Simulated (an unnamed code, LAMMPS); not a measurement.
# Glassy 33Al2O3-67P2O5 (mol %) (57 atoms) in motion, part 2 of 3

How do the atoms of glassy 33Al2O3-67P2O5 (mol %) (57 atoms) move, and what local order do they keep?

unnamed code; Kohn-Sham DFT, PBE, PAW (set soft_2), plane waves.

The cell: 6 Al, 12 P and 39 O. The quench rate of 60 K/ps is orders of magnitude faster than experiment. The network of bonds at the start is that of the classical potential that made the cell. The Brillouin zone is sampled at Γ only, in a cell whose shortest periodic width is 9 Å.

So far. Step 3 (Dynamics started at 900 K): Mean square displacement from the first frame to the last: Al 0.32 Å², P 0.46 Å², O 0.59 Å².

### Step 3. Dynamics started at 900 K (continued)

The mean square displacement by time lag:

| time lag (fs) | Al (Å²) | O (Å²) | P (Å²) |
| --- | --- | --- | --- |
| 1.0 | 8.7e-5 | 1.4e-4 | 7.4e-5 |
| 5.0 | 0.00216 | 0.00351 | 0.00180 |
| 9.0 | 0.00680 | 0.0108 | 0.00550 |
| 13.0 | 0.0136 | 0.0211 | 0.0105 |
| 21.0 | 0.0310 | 0.0466 | 0.0224 |
| 25.0 | 0.0404 | 0.0609 | 0.0286 |
| 29.0 | 0.0497 | 0.0759 | 0.0351 |
| 34.0 | 0.0607 | 0.0958 | 0.0436 |
| 38.0 | 0.0688 | 0.112 | 0.0506 |
| 42.0 | 0.0763 | 0.128 | 0.0577 |
| 46.0 | 0.0834 | 0.144 | 0.0650 |
| 54.0 | 0.0966 | 0.173 | 0.0812 |
| 58.0 | 0.103 | 0.187 | 0.0905 |
| 62.0 | 0.109 | 0.202 | 0.101 |
| 67.0 | 0.116 | 0.220 | 0.115 |
| 71.0 | 0.122 | 0.234 | 0.126 |
| 75.0 | 0.127 | 0.248 | 0.138 |
| 79.0 | 0.132 | 0.262 | 0.150 |
| 87.0 | 0.142 | 0.287 | 0.175 |
| 91.0 | 0.148 | 0.300 | 0.188 |
| 95.0 | 0.154 | 0.313 | 0.200 |
| 100.0 | 0.163 | 0.329 | 0.216 |

Over the second half of 200 fs the temperature averages 1056 K with swings of 80 K r.m.s. The conserved energy stays within 0.18 meV/atom, peak to peak. From first frame to last O has the largest mean square displacement, 0.59 Å² at the end; the farthest move is 1.53 Å. The mean temperature of 1056 K lies well off the 900 K of the input: without a thermostat, the energy that the start releases heats the cell. The count of bonds goes from 72 in the first frame to 75 in the last, by one set of cutoffs: 1 pairs passed out of them and 4 came within. The run spans 0.20 ps, too short for its means to be equilibrium values.

### Step 4. Structure statistics late in the run

The g(r) is a mean over the second half; what follows it is taken at the last frame.

Density 2.42 g/cm³, 13.92 Å³ an atom.

Mean of 14 frames. Pair distribution functions g(r), in bins of 0.2 Å:

| r (Å) | total | O-O | O-P | O-Al | P-P | P-Al | Al-Al |
| --- | --- | --- | --- | --- | --- | --- | --- |
| 1.40 | 0.81 | 0.00 | 2.81 | 0.00 | 0.00 | 0.00 | 0.00 |
| 1.60 | 2.97 | 0.00 | 9.74 | 1.08 | 0.00 | 0.00 | 0.00 |
| 1.80 | 1.23 | 0.00 | 0.58 | 7.43 | 0.00 | 0.00 | 0.00 |
| 2.00 | 0.34 | 0.00 | 0.10 | 2.17 | 0.00 | 0.00 | 0.00 |
| 2.20 | 0.06 | 0.09 | 0.01 | 0.10 | 0.00 | 0.00 | 0.00 |
| 2.40 | 0.95 | 1.99 | 0.02 | 0.08 | 0.00 | 0.00 | 0.00 |
| 2.60 | 1.58 | 3.33 | 0.06 | 0.06 | 0.09 | 0.00 | 0.00 |
| 2.80 | 0.75 | 1.29 | 0.21 | 0.02 | 1.07 | 0.66 | 0.00 |
| 3.00 | 0.78 | 0.93 | 0.34 | 0.20 | 1.37 | 3.52 | 0.00 |
| 3.20 | 0.86 | 0.62 | 0.67 | 0.44 | 1.55 | 5.46 | 0.00 |
| 3.40 | 0.76 | 0.69 | 0.80 | 0.70 | 0.24 | 2.07 | 0.00 |
| 3.60 | 0.85 | 0.72 | 1.09 | 1.27 | 0.14 | 0.29 | 0.00 |
| 3.80 | 0.96 | 0.62 | 1.48 | 1.44 | 0.52 | 0.11 | 0.00 |
| 4.00 | 1.16 | 0.64 | 1.79 | 2.00 | 0.59 | 0.46 | 0.38 |
| 4.20 | 1.08 | 0.78 | 1.32 | 1.86 | 0.86 | 0.30 | 1.77 |
| 4.40 | 1.01 | 0.95 | 1.06 | 1.23 | 0.68 | 0.43 | 2.98 |

Bonds by pair of elements; cutoffs follow the first minimum of g(r), held within bounds set by covalent radii, and pairs that aren't listed don't count as bonded:

| pair A-B | cutoff (Å) | bonds | mean length (Å) | spread (Å) | shortest (Å) | B about A | A about B |
| --- | --- | --- | --- | --- | --- | --- | --- |
| O-P | 2.11 | 48 | 1.57 | 0.076 | 1.41 | 1.23 | 4 |
| O-Al | 2.27 | 27 | 1.87 | 0.092 | 1.70 | 0.692 | 4.5 |

How many atoms have how many bonded neighbours:

| element | mean | 1 | 2 | 4 | 5 |
| --- | --- | --- | --- | --- | --- |
| Al | 4.5 | 0 | 0 | 3 | 3 |
| O | 1.92 | 3 | 36 | 0 | 0 |
| P | 4 | 0 | 0 | 12 | 0 |

Bond angles (no mean is given where the spread exceeds 20°):

| angle | count | mean (°) | spread (°) |
| --- | --- | --- | --- |
| O-P-O | 72 | 109 | 8.5 |
| O-Al-O | 48 | - | - |
| Al-O-P | 27 | 138 | 14.3 |
| P-O-P | 9 | 138 | 15.2 |

Oxygen atoms by the number of network formers (Si, P, Ge, B, Al, As, Ga) bound to them:

| network formers bound to O | O atoms | per cent |
| --- | --- | --- |
| 0 | 0 | 0 |
| 1 | 3 | 7.7 |
| 2 | 36 | 92.3 |

Network units: each former by its oxygen neighbours and how many of them bridge to another former:

| former | O neighbours | bridging O | atoms |
| --- | --- | --- | --- |
| P | 4 | 3 | 3 |
| P | 4 | 4 | 9 |
| Al | 4 | 4 | 3 |
| Al | 5 | 5 | 3 |

Bond length by coordination (bonds to H left out):

| element | coordination | atoms | mean bond length (Å) |
| --- | --- | --- | --- |
| Al | 4 | 3 | 1.82 |
| Al | 5 | 3 | 1.90 |
| O | 1 | 3 | 1.46 |
| O | 2 | 36 | 1.69 |

Rings of the network by King's shortest-path rule, up to 12 atoms, one path for each pair of neighbours; H, halogens, alkali and alkaline-earth atoms are left out, and the last column divides by all other atoms, bonded or not:

| ring size (atoms) | rings | per network atom |
| --- | --- | --- |
| 6 | 2 | 0.035 |
| 8 | 3 | 0.053 |
| 10 | 6 | 0.105 |
| 12 | 9 | 0.158 |

First main peaks of g(r), for some of the pairs, lie near 2.6 Å (O-O), 1.6 Å (O-P), 1.8 Å (O-Al) and 3.1 Å (P-Al). By these cutoffs 50 % of Al atoms have 4 and as many 5, 92 % of O atoms have 2 and all P atoms have 4 bonded neighbours. The O-P-O angle averages 109° with a spread of 8°. 92 % of the oxygens bridge two formers (P and Al) and 8 % are non-bridging. The commonest P unit has 4 oxygens, 4 of them shared with other formers (9 of 12 atoms). Rings of 12 atoms are the most common (45 % of those counted); sizes run from 6 to 12, where the search stops.

### Step 5. Single point at the last frame

The last frame is solved once more, with the analyses that the dynamics left out.

The input, input.yaml:

```yaml
crystal:
  lattice:
    - [9.2584, 0.0, 0.0]
    - [0.0, 9.2584, 0.0]
    - [0.0, 0.0, 9.2584]
  atoms:
    - { symbol: Al, position: [0.41595, 0.34794, 0.09705] }
    - { symbol: Al, position: [0.02472, 0.72396, 0.20302] }
    - { symbol: Al, position: [0.5857, 0.62864, 0.44459] }
    - { symbol: Al, position: [0.15025, 0.59881, 0.65397] }
    - { symbol: Al, position: [0.33419, 0.97773, 0.89177] }
    - { symbol: Al, position: [0.86952, 0.11511, 0.8912] }
    - { symbol: P, position: [0.26885, 0.09297, 0.56929] }
    - { symbol: P, position: [0.99437, 0.78859, 0.88613] }
    - { symbol: P, position: [0.92265, 0.14601, 0.5605] }
    - { symbol: P, position: [0.8132, 0.48331, 0.22799] }
    - { symbol: P, position: [0.60278, 0.09469, 0.11507] }
    - { symbol: P, position: [0.67716, 0.49806, 0.94249] }
    - { symbol: P, position: [0.27415, 0.80659, 0.41849] }
    - { symbol: P, position: [0.39456, 0.61769, 0.88876] }
    - { symbol: P, position: [0.13584, 0.15325, 0.02518] }
    - { symbol: P, position: [0.78201, 0.91765, 0.34714] }
    - { symbol: P, position: [0.32245, 0.40604, 0.43328] }
    - { symbol: P, position: [0.82146, 0.57415, 0.70032] }
    - { symbol: O, position: [0.85911, 0.09644, 0.69952] }
    - { symbol: O, position: [0.33461, 0.35794, 0.2788] }
    - { symbol: O, position: [0.53314, 0.21927, 0.1885] }
    - { symbol: O, position: [0.58022, 0.37643, 0.99327] }
    - { symbol: O, position: [0.9089, 0.01669, 0.43809] }
    - { symbol: O, position: [0.94655, 0.56183, 0.29664] }
    - { symbol: O, position: [0.51199, 0.98897, 0.01584] }
    - { symbol: O, position: [0.3297, 0.53957, 0.7572] }
    - { symbol: O, position: [0.18321, 0.79812, 0.27552] }
    - { symbol: O, position: [0.03122, 0.22403, 0.91422] }
    - { symbol: O, position: [0.17369, 0.98565, 0.98983] }
    - { symbol: O, position: [0.3515, 0.05367, 0.70492] }
    - { symbol: O, position: [0.88733, 0.86061, 0.23139] }
    - { symbol: O, position: [0.69803, 0.8199, 0.44904] }
    - { symbol: O, position: [0.02881, 0.70397, 0.02036] }
    - { symbol: O, position: [0.97691, 0.51687, 0.65869] }
    - { symbol: O, position: [0.74084, 0.14705, 0.03048] }
    - { symbol: O, position: [0.4639, 0.46431, 0.48971] }
    - { symbol: O, position: [0.88634, 0.27568, 0.48998] }
    - { symbol: O, position: [0.79148, 0.56263, 0.05466] }
    - { symbol: O, position: [0.9146, 0.92487, 0.92135] }
    - { symbol: O, position: [0.85249, 0.70317, 0.80542] }
    - { symbol: O, position: [0.35574, 0.54011, 0.02633] }
    - { symbol: O, position: [0.70992, 0.56281, 0.58547] }
    - { symbol: O, position: [0.17641, 0.78409, 0.55088] }
    - { symbol: O, position: [0.66779, 0.54998, 0.2923] }
    - { symbol: O, position: [0.42621, 0.74754, 0.41797] }
    - { symbol: O, position: [0.66005, 0.00602, 0.26393] }
    - { symbol: O, position: [0.10685, 0.76473, 0.77324] }
    - { symbol: O, position: [0.57344, 0.62194, 0.90024] }
    - { symbol: O, position: [0.33031, 0.24234, 0.52437] }
    - { symbol: O, position: [0.80957, 0.32476, 0.20981] }
    - { symbol: O, position: [0.29387, 0.20876, 0.99337] }
    - { symbol: O, position: [0.17932, 0.4655, 0.48933] }
    - { symbol: O, position: [0.37233, 0.77942, 0.87421] }
    - { symbol: O, position: [0.77145, 0.44419, 0.81345] }
    - { symbol: O, position: [0.09785, 0.11453, 0.58806] }
    - { symbol: O, position: [0.0733, 0.14978, 0.17533] }
    - { symbol: O, position: [0.29591, 0.98039, 0.43885] }
kpoints:
  mp_grid: { grid: [1, 1, 1] }
hamiltonian:
  xc: pbe
scf:
  occupations: { method: fixed }
output:
  forces: true
  stress: true
  populations: true
  dos:
    method: { smearing: { sigma: 0.08 } }
    de: 0.1
    projected: { site_lists: { Al: [Al], O: [O], P: [P] } }
  eigenvalues: true
  write_density: true
  write_potential: true
  volumetric_format: npy
```

Command:

```
$ dft run input.yaml --threads 4 --pin off --max-ram 8192MiB --backend cpu --events-out ev --progress --plain --runs-dir out
```

Numbers of over 12 decimals in the logs are rounded to 6 here.

The program printed:

```text
[...]
Crystal: 57 atoms, lattice volume = 793.611 Å³
Basis set: ecut = 420 eV, 15515 PW (Γ), exchange–correlation on 128×128×128 points (8 copies of the dense FFT grid, shifted against one another)
Bands: 213, of which v1, the nominal top of the filled ones, is band 156 counted from 1 (155 counted from 0)
Symmetry: 1 space group operations
[...]
k-points: 1
[...]
SCF iter   1: F=—  HF=-34452.407870 eV  |F-HF|=—  |Δ(HF+E_count)|=         —  Δρ=3.29e-3  dr2=8.69e-2  ethr=1.77e-3  ⟨swp⟩=6.0  Hψ=862  notcnv=0  defer=55
[...]
SCF iter   9: F=-34452.408151 eV  HF=-34452.408151 eV  |F-HF|=1.53e-8  |Δ(HF+E_count)|=   8.77e-8  Δρ=2.87e-6  dr2=5.98e-8  ethr=3.21e-11  ⟨swp⟩=27.0  Hψ=2523  notcnv=0
SCF 1 converged in 9 iterations: F = -34452.408151 eV  dr2 = 5.98e-8
[...]
WARN: The input density's exchange-correlation potential varies sharply where the density is thin. Do not read a vacuum level from v_tot or v_xc, or from such a field of the output density. On a cell that repeats whose density bears no net charge and no dipole along the vacuum's axis use v_es (v_loc + v_h of the components); [...]
SCF converged after 9 iterations
Free energy (F): -34452.408151 eV
[...]
Internal energy: -34452.408151 eV  (E = F + TS)
E sigma→0 (E₀):  -34452.408151 eV
Fermi energy:    3.584298 eV
[...]
--- Forces (eV/Å), atoms counted from 1 ---
  atom   1  Al    -1.42295318    -0.29127301     0.21250557
  atom   2  Al    -1.29453422     0.19561518     1.98661199
  atom   3  Al     0.07341988    -0.25076058    -0.46189860
  atom   4  Al     1.27127353     0.87016106    -0.91994853
  atom   5  Al     1.99579107    -0.69687654     0.95669379
  atom   6  Al     0.62804659    -0.65792177     0.82709223
  atom   7  P     -1.61082494     1.35990822    -1.75821745
  atom   8  P     -1.44590109    -0.11404425    -0.42052819
  atom   9  P      2.01359553    -3.62652683    -2.10594721
  atom  10  P     -1.69662221    -0.75506722     0.67951280
  atom  11  P      2.13938878    -1.89054822    -1.30100383
  atom  12  P      0.04921763    -1.00628434     3.35883004
  atom  13  P     -2.00869724     1.63319390    -0.12370423
  atom  14  P     -0.58807502     1.18438095    -0.28128195
[...]
atom  56  O      0.97094856     0.66086690    -1.23384450
  atom  57  O      0.42458575     1.68766425     0.47776723
  max |Σ_I F_I| component: 7.51e-5 eV/Å
--- Stress (GPa, compression-positive) ---
       -3.511490      -1.327846      -2.727851
       -1.327845      -2.011593      -1.680101
       -2.727846      -1.680105      -0.378264
  P = ⅓ Tr σ = -1.9671 GPa (-19.671 kbar)
--- Band table (eV) ---
[...]
--- Löwdin populations: 57 sites ---
  site symbol       q [e]
     0     Al      1.6463
     1     Al      1.5801
     2     Al      1.6413
[...]
56      O      6.7066
  spilling = 0.016152 (of n_electrons = 312.000000)
```

Elapsed: 6.9 s, on 4 threads of Arm Neoverse V1, shared host; peak memory 0.82 GiB.

The program notes that the exchange-correlation potential is rough where the density is thin.

The run gave:

```yaml
free_energy: -34452.4082 eV
free_energy_per_atom: -604.4282 eV/atom
scf_cycles: 9
pressure: -1.967 GPa
r_m_s_force_component: 1.243 eV/Å
longest_force: 4.967 eV/Å
fermi_energy: 3.584 eV
spacing_of_highest_filled_and_lowest_empty_level: 2.714 eV
spilling_of_the_projection: 0.01615
```

Neighbours are counted within 2.11 Å (O-P), 2.27 Å (O-Al), the cutoffs taken from the dynamics.

Length of the force by element and coordination:

| element | coordination | atoms | mean length of the force (eV/Å) | spread | least | most |
| --- | --- | --- | --- | --- | --- | --- |
| Al | all | 6 | 1.62 | 0.640 | 0.531 | 2.38 |
| Al | 4 | 3 | 1.98 | 0.529 | 1.23 | 2.38 |
| Al | 5 | 3 | 1.26 | 0.536 | 0.531 | 1.79 |
| O | all | 39 | 1.66 | 0.719 | 0.587 | 3.97 |
| O | 1 | 3 | 2.54 | 1.01 | 1.70 | 3.97 |
| O | 2 | 36 | 1.59 | 0.636 | 0.587 | 3.24 |
| P | all | 12 | 2.94 | 1.10 | 1.35 | 4.97 |

Löwdin charges by element and coordination (they lack the spilled electrons, 0.088 e an atom on average):

| element | coordination | atoms | mean charge (e) | spread | least | most |
| --- | --- | --- | --- | --- | --- | --- |
| Al | all | 6 | 1.38 | 0.0297 | 1.34 | 1.42 |
| Al | 4 | 3 | 1.40 | 0.0207 | 1.37 | 1.42 |
| Al | 5 | 3 | 1.35 | 0.0081 | 1.34 | 1.36 |
| O | all | 39 | -0.753 | 0.0313 | -0.824 | -0.677 |
| O | 1 | 3 | -0.750 | 0.0304 | -0.792 | -0.721 |
| O | 2 | 36 | -0.753 | 0.0313 | -0.824 | -0.677 |
| P | all | 12 | 2.18 | 0.0426 | 2.09 | 2.23 |

States in the cell by windows of 1 eV, zero at the Fermi level; the larger projections on atomic orbitals stand beside the total:

| from (eV) | to (eV) | total | O p | P p | O s |
| --- | --- | --- | --- | --- | --- |
| -10 | -9 | 11.0 | 7.3 | 1.4 | 0.7 |
| -9 | -8 | 16.5 | 11.3 | 2.0 | 1.2 |
| -8 | -7 | 16.0 | 11.5 | 2.1 | 1.1 |
| -7 | -6 | 21.0 | 15.9 | 2.3 | 1.4 |
| -6 | -5 | 22.8 | 18.9 | 1.6 | 1.1 |
| -5 | -4 | 37.5 | 33.4 | 1.3 | 1.1 |
| -4 | -3 | 39.4 | 36.4 | 0.9 | 0.7 |
| -3 | -2 | 36.2 | 34.3 | 0.4 | 0.5 |
| -2 | -1 | 9.2 | 8.8 | 0.1 | 0.1 |
| -1 | 0 | 7.4 | 6.9 | 0.3 | 0.1 |
| 0 | 1 | 0.5 | 0.4 | 0.0 | 0.0 |
| 1 | 2 | 0.0 | 0.0 | 0.0 | 0.0 |
| 2 | 3 | 2.0 | 0.2 | 0.1 | 0.4 |
| 3 | 4 | 2.0 | 0.4 | 0.4 | 0.3 |
| 4 | 5 | 12.1 | 2.1 | 2.7 | 1.7 |

The curve was stored every 0.10 eV, coarse against its broadening of 0.08 eV, so these counts are rough.

With fixed occupations the program's Fermi level is the highest filled level; weight inside the gap is the broadening of levels at its edges.

Between -25 and -10 eV lie 95 more states.

The levels nearest the highest filled one (over half full), pooled over k-points and spins:

| level less the highest filled one (eV) | occupation |
| --- | --- |
| -1.78 | 2 |
| -1.45 | 2 |
| -0.864 | 2 |
| -0.811 | 2 |
| -0.481 | 2 |
| 0 | 2 |
| 2.71 | 0 |
| 3.77 | 0 |
| 4.25 | 0 |
| 4.39 | 0 |
| 4.60 | 0 |
| 4.84 | 0 |

Valence density in the bc plane at fractional x = 0.335, with atoms of Al and P and O within 0.2 Å of it. It is the smooth field of the valence electrons, not physical close to the nuclei.

Values in e/Å³, 13 rows by 16 columns, each cell a mean:
```
0.1 0.2 0.9 2.2 0.9 0.1 0.1 0.3 1.4 1.3 0.5 0.5 1.0 0.6 0.2 0.1
0.1 0.1 0.1 0.2 0.1 0.0 0.0 0.1 0.5 0.8 0.6 1.4 3.9 1.9 0.3 0.1
0.7 0.7 0.2 0.0 0.0 0.0 0.1 0.8 3.8 2.8 0.6 0.4 1.0 0.5 0.1 0.2
4.0 4.2 0.6 0.1 0.0 0.0 0.1 0.8 3.9 2.6 0.3 0.1 0.1 0.0 0.1 0.5
2.0 2.3 0.6 0.3 0.2 0.1 0.0 0.1 0.3 0.2 0.1 0.0 0.0 0.0 0.0 0.3
0.5 0.5 0.9 3.0 3.2 0.6 0.2 0.2 0.1 0.0 0.0 0.1 0.1 0.1 0.1 0.2
1.5 0.5 0.7 3.3 3.6 1.0 0.4 0.5 0.3 0.1 0.1 0.3 0.6 0.4 0.5 1.9
2.1 0.3 0.1 0.3 0.4 0.6 0.4 0.4 0.2 0.1 0.1 0.7 1.2 0.6 0.8 2.8
0.2 0.1 0.0 0.0 0.5 2.7 2.5 0.6 0.1 0.0 0.1 0.2 0.4 0.3 0.2 0.3
0.0 0.0 0.0 0.1 0.7 4.7 3.7 0.5 0.1 0.0 0.0 0.0 0.1 0.1 0.0 0.0
0.0 0.0 0.0 0.0 0.2 0.7 0.6 0.1 0.1 0.0 0.0 0.0 0.0 0.0 0.0 0.0
0.0 0.0 0.1 0.3 0.2 0.1 0.1 0.3 1.1 0.8 0.1 0.0 0.0 0.0 0.0 0.0
0.1 0.1 1.0 2.7 1.1 0.2 0.2 1.0 4.8 3.3 0.4 0.1 0.1 0.0 0.0 0.1
```
Columns run along b (9.3 Å), rows up along c (9.3 Å). Atoms in or near the plane, at fractional coordinates: Al at (0.98, 0.89), P at (0.41, 0.43), O at (0.36, 0.28), O at (0.54, 0.76), O at (0.05, 0.70), O at (0.54, 0.03), O at (0.24, 0.52).

[end of part 2 of 3]

[Logs are printed without paths, hosts, clocks, repeated set-up lines and the standing remarks that a program may print on its own settings, such as how far it seeks lower states.]

[Hosts, paths, dates, database ids (printed as entryN), source tags and the programs' standing remarks are cut or masked in the printed files.]
